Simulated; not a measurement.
```
F-SnSn-F chair monolayer in a perpendicular field
1.0
     4.98283    0.00000    0.00000
    -2.49142    4.31526    0.00000
     0.00000    0.00000   22.46025
F Sn
2 2
Direct
  0.66667 0.33333 0.40071
  0.33333 0.66667 0.59929
  0.66667 0.33333 0.48806
  0.33333 0.66667 0.51194
# method: plane-wave DFT, PBE-D3(BJ), built-in PAW (set soft_1); PAW set soft_1 (and 1 further level or step)
# program: unnamed code
# settings of one run: cutoff 420 eV, 12×12×1 k-mesh, smearing width 0.02585 eV, 1 layers, stack F-SnSn-F chair monolayer, PAW set soft 1
# cost: 4 runs, 3 min in all on 2 threads of Arm Neoverse V2, shared host (the runs of this entry)
# notes: The program’s warnings: xc potential rough in thin density. Spin-orbit coupling is left out, which matters for the bands of elements this heavy.
# gap without field: none
# work function, upper face: 6.92 eV
# equivalent conductor thickness, atoms held: 3.44 Å
```

[Logs are printed without paths, hosts, clocks, repeated set-up lines and the standing remarks that a program may print on its own settings, such as how far it seeks lower states.]

[Hosts, paths, dates, database ids (printed as entryN), source tags and the programs' standing remarks are cut or masked in the printed files.]

[Maps of the electrostatic potential energy from the program leave out the sawtooth potential of an applied field or a dipole correction, so their vacuum need not be flat; planar profiles and work functions include it.]
